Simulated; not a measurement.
# Minibands of MoSe2/WSe2 superlattices, part 2 of 3

Aim: gap, minibands and decay constants of MoSe2/WSe2 superlattices of several periods. The crystals are MoSe2 3R layers and WSe2 3R layers, on a common net of side 3.3 Å (+0.0 % and +0.0 % against typed lattice constants near PBE's). Layer spacings come from each crystal relaxed along the normal on that net, and the joins take the mean spacing. The stacks are then relaxed. The first steps treat the bulk crystals alone.

PBE+D3(BJ) DFT, plane waves, PAW files (the session's first sound run).

So far, gap on path (eV): step 3 (band edges, crystal MoSe2 3R layers) 0.727; step 5 (the bulk crystal and its band edges, crystal WSe2 3R layers) 0.895; step 7 (band edges of the superlattice, atomic layers of each crystal 3×3) 0.793.

The structure was built from a prototype and need not be the compound's stable phase.

**9. Relaxation, stack MoSe2 6 / WSe2 6, atomic layers of each crystal 6×6**

This step: PBE+D3(BJ) DFT, plane waves, PAW files.

System of this step: MoSe2 (6) / WSe2 (6). The cell holds 12 atoms: 8 Se, 2 Mo and 2 W. Cell: a = 3.300 Å, b = 3.300 Å, c = 25.416 Å, α = 86.3°, β = 93.7°, γ = 120.0°. Regions: 0: MoSe2, 6 atoms (4 Se and 2 Mo); 1: WSe2, 6 atoms (4 Se and 2 W). The structure's axis is c.

The input, input.yaml:

```yaml
crystal:
  lattice:
    - [3.3, 0.0, 0.0]
    - [-1.65, 2.8578838325, 0.0]
    - [-1.65, 0.9526279442, 25.3446773083]
  atoms:
    - { symbol: Se, position: [0.3333333333, 0.6666666667, 0.0] }
    - { symbol: Mo, position: [0.0218786282, -0.0218786282, 0.0656358847] }
    - { symbol: Se, position: [0.3771202753, 0.6228797247, 0.1313608259] }
    - { symbol: Se, position: [0.0829859431, -0.0829859431, 0.2489578292] }
    - { symbol: Mo, position: [0.771531238, 0.228468762, 0.3145937139] }
    - { symbol: Se, position: [0.126772885, -0.126772885, 0.3803186551] }
    - { symbol: Se, position: [0.8328443802, 0.1671556198, 0.4985331405] }
    - { symbol: W, position: [0.5215332715, 0.4784667285, 0.5645998145] }
    - { symbol: Se, position: [0.8769144479, 0.1230855521, 0.6307433437] }
    - { symbol: Se, position: [0.5831917704, 0.4168082296, 0.7495753113] }
    - { symbol: W, position: [0.2718806618, -0.2718806618, 0.8156419853] }
    - { symbol: Se, position: [0.6272618382, 0.3727381618, 0.8817855146] }
kpoints:
  mp_grid: { grid: [8, 8, 2] }
scf:
  occupations: { method: fixed }
  max_iter: 120
hamiltonian:
  xc: pbe
  dispersion: d3bj
output:
  eigenvalues: false
  forces: true
relax:
  f_tol: 0.02
  max_steps: 40
```

Run with:

```sh
> dft run input.yaml --threads 8 --pin off --max-ram 20480MiB --backend cpu --events-out ev --progress --plain --runs-dir out
```

Run time: 15 s. Hardware: 8 threads of Arm Neoverse V2, shared host; peak memory 1.8 GiB; 2 min of CPU time.

No atom moved by 0.005 Å in the relaxation.

This step gave:

| Property | Result |
| --- | --- |
| free energy | -74447.1606 eV |

The largest force component on a free atom ends at 0.0043 eV/Å.

**10. Band edges of the superlattice, atomic layers of each crystal 6×6**

This step: PBE DFT, plane waves, PAW files.

Another period, with its own band edges.

input.yaml: that of step 9 with these lines changed.

```diff
@@ -20,2 +20,3 @@
   mp_grid: { grid: [8, 8, 2] }
+  band_path: { path: [VBM, CBM], npoints: 24 }
 scf:
@@ -25,8 +26,6 @@
   xc: pbe
-  dispersion: d3bj
 output:
-  eigenvalues: false
-  forces: true
-relax:
-  f_tol: 0.02
-  max_steps: 40
+  eigenvalues: true
+  write_potential: true
+  write_density: true
+  volumetric_format: npy
```

Elapsed: 2 min, on 8 threads; peak memory 2.2 GiB; 16 min of CPU time.

Numbers from this step:

```yaml
free_energy: -74441.4670 eV
gap_on_the_k_mesh: 0.8704 eV
gap_on_path: 0.7732 eV, by band count; negative where bands overlap
edge_places_on_path: 0, 0.7190 1/A along the path
```

Electronic bands along the path, in eV, zero at the Fermi level (highest filled level under fixed occupations); v1 is the highest filled band, c1 the lowest empty one:

| point | v4 | v3 | v2 | v1 | c1 | c2 | c3 | c4 |
| --- | --- | --- | --- | --- | --- | --- | --- | --- |
| VBM | -0.80 | -0.19 | -0.19 | 0.00 | 2.24 | 2.24 | 2.32 | 2.32 |
| halfway | -0.82 | -0.72 | -0.70 | -0.65 | 1.47 | 1.63 | 1.66 | 1.87 |
| CBM | -1.27 | -1.22 | -1.16 | -1.10 | 0.77 | 1.17 | 1.22 | 1.52 |

The searched edges give 0.773 eV, under the 0.870 eV of the mesh, which misses an edge.

Between step 7 and this run (12 atoms and atomic layers of each crystal 6×6) the value for the gap on path moves from 0.793 eV to 0.773 eV.

**11. Minibands and complex bands along the stacking, atomic layers of each crystal 6×6**

This step: PBE DFT, plane waves, PAW files; complex bands by layer matching along the plane's normal.

input.yaml: that of step 10 with these lines changed.

```diff
@@ -20,3 +20,2 @@
   mp_grid: { grid: [8, 8, 2] }
-  band_path: { path: [VBM, CBM], npoints: 24 }
 scf:
@@ -28,4 +27,6 @@
   eigenvalues: true
-  write_potential: true
-  write_density: true
-  volumetric_format: npy
+  transmission:
+    leads: [[0, 0]]
+    kpoints: [[0.0, 0.0], [0.1901, -0.3776]]
+    e_range: [-1.5, 2.27]
+    de: 0.05
```

Elapsed: 20 s, on 8 threads; peak memory 1.8 GiB.

This step gave:

| Quantity | Value |
| --- | --- |
| decay constant at the filling level, zone centre | 0.5306 Å⁻¹ |
| decay constant at the filling level, slowest listed point | 0.1803 Å⁻¹ |

Lower lead, k parallel (0, 0); values up to 0.7111 1/Å, a degenerate pair printed once or twice; energies at which all values exceed this have no row. Table of Im kz of the slowest decaying states by energy, zero at the highest filled level on the SCF mesh:

| energy (eV) | decay 1 (Å⁻¹) | decay 2 (Å⁻¹) | decay 3 (Å⁻¹) | decay 4 (Å⁻¹) |
| --- | --- | --- | --- | --- |
| -1.400 | 0.478 | - | - | - |
| -1.200 | 0.0160 | 0.570 | - | - |
| -1.000 | 0.0428 | 0.622 | - | - |
| -0.800 | 0.655 | - | - | - |
| -0.600 | 0.676 | - | - | - |
| -0.400 | 0.690 | - | - | - |
| -0.200 | 0.698 | - | - | - |
| 0.000 | 0.00182 | 0.702 | - | - |
| 0.200 | 0.339 | 0.650 | 0.701 | - |
| 0.400 | 0.525 | 0.697 | - | - |
| 0.600 | 0.544 | 0.690 | - | - |
| 0.800 | 0.526 | 0.586 | 0.680 | - |
| 1.000 | 0.565 | 0.667 | - | - |
| 1.200 | 0.469 | 0.650 | 0.673 | - |
| 1.400 | 0.435 | 0.631 | 0.673 | - |
| 1.600 | 0.415 | 0.607 | 0.626 | - |
| 1.800 | 0.400 | 0.564 | 0.580 | - |
| 2.000 | 0.388 | 0.476 | 0.547 | - |
| 2.200 | 0.292 | 0.378 | 0.509 | - |

Lower lead, k parallel (0.1901, -0.3776); values up to 0.7111 1/Å, a degenerate pair printed once or twice; energies at which all values exceed this have no row. Im kz of the slowest decaying states against energy, zero at the highest filled level on the SCF mesh:

| energy (eV) | decay 1 (Å⁻¹) | decay 2 (Å⁻¹) | decay 3 (Å⁻¹) |
| --- | --- | --- | --- |
| -1.400 | 0.182 | 0.359 | 0.360 |
| -1.200 | 0.0988 | 0.242 | 0.350 |
| -1.000 | 0.195 | 0.315 | 0.387 |
| -0.800 | 0.237 | 0.381 | 0.408 |
| -0.600 | 0.250 | 0.421 | 0.423 |
| -0.400 | 0.253 | 0.434 | 0.448 |
| -0.200 | 0.249 | 0.443 | 0.468 |
| 0.000 | 0.239 | 0.451 | 0.486 |
| 0.200 | 0.220 | 0.457 | 0.502 |
| 0.400 | 0.190 | 0.463 | 0.520 |
| 0.600 | 0.140 | 0.471 | 0.545 |
| 0.800 | 0.484 | 0.595 | - |
| 1.000 | 0.545 | 0.611 | - |
| 1.200 | 0.00949 | 0.467 | 0.631 |
| 1.400 | 0.0134 | 0.372 | 0.486 |
| 1.600 | 0.0783 | 0.215 | 0.407 |
| 1.800 | 0.268 | 0.335 | - |
| 2.000 | 0.154 | 0.159 | 0.321 |
| 2.200 | 0.163 | 0.355 | - |

At the listed wavevectors the last open channel is at -0.10 eV and the next at +0.80 eV on the grid. At +0.45 eV, the grid energy nearest the filling level (the middle of the gap on the SCF mesh), the slowest state at the listed wavevectors decays with κ = 0.180 Å⁻¹, its amplitude falling by e over 5.5 Å.

**12. Relaxing the interfaces, stack MoSe2 9 / WSe2 9, atomic layers of each crystal 9×9**

This step: PBE+D3(BJ) DFT, plane waves, PAW files.

System of this step: MoSe2 (9) / WSe2 (9). The cell holds 18 atoms: 12 Se, 3 Mo and 3 W. Its edges and angles: a = 3.300 Å, b = 3.300 Å, c = 38.017 Å, α = 90.0°, β = 90.0°, γ = 120.0°. Regions: 0: MoSe2, 9 atoms (6 Se and 3 Mo); 1: WSe2, 9 atoms (6 Se and 3 W). The structure's axis is c.

The input, input.yaml:

```yaml
crystal:
  lattice:
    - [3.3, 0.0, 0.0]
    - [-1.65, 2.8578838325, 0.0]
    - [0.0, 0.0, 38.0170159625]
  atoms:
    - { symbol: Se, position: [0.3333333333, 0.6666666667, 0.0] }
    - { symbol: Mo, position: [0.0, 0.0, 0.0437572565] }
    - { symbol: Se, position: [0.3333333333, 0.6666666667, 0.087573884] }
    - { symbol: Se, position: [0.0, 0.0, 0.1659718861] }
    - { symbol: Mo, position: [0.6666666667, 0.3333333333, 0.2097291426] }
    - { symbol: Se, position: [0.0, 0.0, 0.2535457701] }
    - { symbol: Se, position: [0.6666666667, 0.3333333333, 0.3319437722] }
    - { symbol: Mo, position: [0.3333333333, 0.6666666667, 0.3757010287] }
    - { symbol: Se, position: [0.6666666667, 0.3333333333, 0.4195176562] }
    - { symbol: Se, position: [0.3333333333, 0.6666666667, 0.4983273131] }
    - { symbol: W, position: [0.0, 0.0, 0.5423717624] }
    - { symbol: Se, position: [0.3333333333, 0.6666666667, 0.5864674486] }
    - { symbol: Se, position: [0.0, 0.0, 0.6656887603] }
    - { symbol: W, position: [0.6666666667, 0.3333333333, 0.7097332097] }
    - { symbol: Se, position: [0.0, 0.0, 0.7538288958] }
    - { symbol: Se, position: [0.6666666667, 0.3333333333, 0.8330502076] }
    - { symbol: W, position: [0.3333333333, 0.6666666667, 0.8770946569] }
    - { symbol: Se, position: [0.6666666667, 0.3333333333, 0.9211903431] }
kpoints:
  mp_grid: { grid: [8, 8, 2] }
scf:
  occupations: { method: fixed }
  max_iter: 120
hamiltonian:
  xc: pbe
  dispersion: d3bj
output:
  eigenvalues: false
  forces: true
relax:
  f_tol: 0.02
  max_steps: 40
```

It took 22 s on 8 threads; peak memory 2.6 GiB; 2.9 min of CPU time.

Hardly anything moved in the relaxation; the energy changed by under 0.2 meV an atom.

The largest force component on a free atom ends at 0.0043 eV/Å.

**13. Band edges of the superlattice, atomic layers of each crystal 9×9**

This step: PBE DFT, plane waves, PAW files.

input.yaml: that of step 12 with these lines changed.

```diff
@@ -26,2 +26,3 @@
   mp_grid: { grid: [8, 8, 2] }
+  band_path: { path: [VBM, CBM], npoints: 24 }
 scf:
@@ -31,8 +32,6 @@
   xc: pbe
-  dispersion: d3bj
 output:
-  eigenvalues: false
-  forces: true
-relax:
-  f_tol: 0.02
-  max_steps: 40
+  eigenvalues: true
+  write_potential: true
+  write_density: true
+  volumetric_format: npy
```

Elapsed: 3.2 min, on 8 threads; peak memory 3.5 GiB.

The searched edges give 0.748 eV, under the 0.840 eV of the mesh, which misses an edge.

For the gap on path, step 7 gave 0.793 eV; this run, with 18 atoms and atomic layers of each crystal 9×9, gives 0.748 eV.

**14. Minibands and complex bands along the stacking, atomic layers of each crystal 9×9**

This step: PBE DFT, plane waves, PAW files; complex bands by layer matching along the plane's normal.

input.yaml: that of step 13 with these lines changed.

```diff
@@ -26,3 +26,2 @@
   mp_grid: { grid: [8, 8, 2] }
-  band_path: { path: [VBM, CBM], npoints: 24 }
 scf:
@@ -34,4 +33,6 @@
   eigenvalues: true
-  write_potential: true
-  write_density: true
-  volumetric_format: npy
+  transmission:
+    leads: [[0, 0]]
+    kpoints: [[0.0, 0.0], [0.1901, -0.3776]]
+    e_range: [-1.5, 2.25]
+    de: 0.05
```

It took 24 s on 8 threads; peak memory 2.8 GiB.

At the listed wavevectors the last open channel is at -0.15 eV and the next at +0.75 eV on the grid. At +0.40 eV, the grid energy nearest the filling level (the middle of the gap on the SCF mesh), the slowest state at the listed wavevectors decays with κ = 0.189 Å⁻¹, its amplitude falling by e over 5.3 Å.

**15. Relaxation, stack MoSe2 12 / WSe2 12, atomic layers of each crystal 12×12**

This step: PBE+D3(BJ) DFT, plane waves, PAW files.

System of this step: MoSe2 (12) / WSe2 (12). The cell holds 24 atoms: 16 Se, 4 Mo and 4 W. Its edges and angles: a = 3.300 Å, b = 3.300 Å, c = 50.725 Å, α = 91.9°, β = 88.1°, γ = 120.0°. Regions: 0: MoSe2, 12 atoms (8 Se and 4 Mo); 1: WSe2, 12 atoms (8 Se and 4 W). The structure's axis is c.

The input, input.yaml:

```yaml
crystal:
  lattice:
    - [3.3, 0.0, 0.0]
    - [-1.65, 2.8578838325, 0.0]
    - [1.65, -0.9526279442, 50.6893546167]
  atoms:
    - { symbol: Se, position: [0.3333333333, 0.6666666667, 0.0] }
    - { symbol: Mo, position: [-0.0109393141, 0.0109393141, 0.0328179424] }
    - { symbol: Se, position: [0.3114398623, 0.6885601377, 0.065680413] }
    - { symbol: Se, position: [-0.0414929715, 0.0414929715, 0.1244789146] }
    - { symbol: Mo, position: [0.614234381, 0.385765619, 0.1572968569] }
    - { symbol: Se, position: [-0.0633864425, 0.0633864425, 0.1901593275] }
    - { symbol: Se, position: [0.5836807236, 0.4163192764, 0.2489578292] }
    - { symbol: Mo, position: [0.2394080762, 0.7605919238, 0.2817757715] }
    - { symbol: Se, position: [0.5617872526, 0.4382127474, 0.3146382421] }
    - { symbol: Se, position: [0.2088544188, 0.7911455812, 0.3734367437] }
    - { symbol: Mo, position: [-0.1354182287, 0.1354182287, 0.4062546861] }
    - { symbol: Se, position: [0.1869609478, 0.8130390522, 0.4391171567] }
    - { symbol: Se, position: [-0.1660747998, 0.1660747998, 0.4982243994] }
    - { symbol: W, position: [0.4895807545, 0.5104192455, 0.5312577364] }
    - { symbol: Se, position: [-0.1881098337, 0.1881098337, 0.564329501] }
    - { symbol: Se, position: [0.4587515051, 0.5412484949, 0.6237454848] }
    - { symbol: W, position: [0.1144070594, 0.8855929406, 0.6567788218] }
    - { symbol: Se, position: [0.4367164712, 0.5632835288, 0.6898505865] }
    - { symbol: Se, position: [0.0835778099, 0.9164221901, 0.7492665702] }
    - { symbol: W, position: [-0.2607666358, 0.2607666358, 0.7822999073] }
    - { symbol: Se, position: [0.061542776, 0.938457224, 0.8153716719] }
    - { symbol: Se, position: [-0.2915958852, 0.2915958852, 0.8747876557] }
    - { symbol: W, position: [0.3640596691, 0.6359403309, 0.9078209927] }
    - { symbol: Se, position: [-0.3136309191, 0.3136309191, 0.9408927573] }
kpoints:
  mp_grid: { grid: [8, 8, 2] }
scf:
  occupations: { method: fixed }
  max_iter: 120
hamiltonian:
  xc: pbe
  dispersion: d3bj
output:
  eigenvalues: false
  forces: true
relax:
  f_tol: 0.02
  max_steps: 40
```

Wall time 91 s (8 threads); peak memory 5.7 GiB; 12 min of CPU time.

No atom moved by 0.005 Å in the relaxation.

The largest force component on a free atom ends at 0.0043 eV/Å.

**16. Band edges of the superlattice, atomic layers of each crystal 12×12**

This step: PBE DFT, plane waves, PAW files.

input.yaml: that of step 15 with these lines changed.

```diff
@@ -32,2 +32,3 @@
   mp_grid: { grid: [8, 8, 2] }
+  band_path: { path: [VBM, CBM], npoints: 24 }
 scf:
@@ -37,8 +38,6 @@
   xc: pbe
-  dispersion: d3bj
 output:
-  eigenvalues: false
-  forces: true
-relax:
-  f_tol: 0.02
-  max_steps: 40
+  eigenvalues: true
+  write_potential: true
+  write_density: true
+  volumetric_format: npy
```

Elapsed: 14 min, on 8 threads; peak memory 7.3 GiB.

Electronic bands along the path, in eV, zero at the Fermi level (highest filled level under fixed occupations); v1 is the highest filled band, c1 the lowest empty one:

| point | v4 | v3 | v2 | v1 | c1 | c2 | c3 | c4 |
| --- | --- | --- | --- | --- | --- | --- | --- | --- |
| VBM | -0.20 | -0.08 | -0.05 | 0.00 | 2.21 | 2.21 | 2.24 | 2.24 |
| halfway | -0.73 | -0.71 | -0.68 | -0.67 | 1.43 | 1.50 | 1.55 | 1.62 |
| CBM | -1.19 | -1.16 | -1.12 | -1.09 | 0.72 | 0.87 | 0.96 | 1.17 |

The searched edges give 0.725 eV, under the 0.816 eV of the mesh, which misses an edge.

Between step 7 and this run (24 atoms and atomic layers of each crystal 12×12) the value for the gap on path moves from 0.793 eV to 0.725 eV.

**17. Minibands and complex bands along the stacking, atomic layers of each crystal 12×12**

This step: PBE DFT, plane waves, PAW files; complex bands by layer matching along the plane's normal.

input.yaml: that of step 16 with these lines changed.

```diff
@@ -32,3 +32,2 @@
   mp_grid: { grid: [8, 8, 2] }
-  band_path: { path: [VBM, CBM], npoints: 24 }
 scf:
@@ -40,4 +39,6 @@
   eigenvalues: true
-  write_potential: true
-  write_density: true
-  volumetric_format: npy
+  transmission:
+    leads: [[0, 0]]
+    kpoints: [[0.0, 0.0], [0.5, 0.0]]
+    e_range: [-1.5, 2.32]
+    de: 0.05
```

Wall time 93 s (8 threads); peak memory 5.9 GiB; 12 min of CPU time.

(Part 2 of 3 ends here.)

[Logs are printed without paths, hosts, clocks, repeated set-up lines and the standing remarks that a program may print on its own settings, such as how far it seeks lower states.]

[Hosts, paths, dates, database ids (printed as entryN), source tags and the programs' standing remarks are cut or masked in the printed files.]
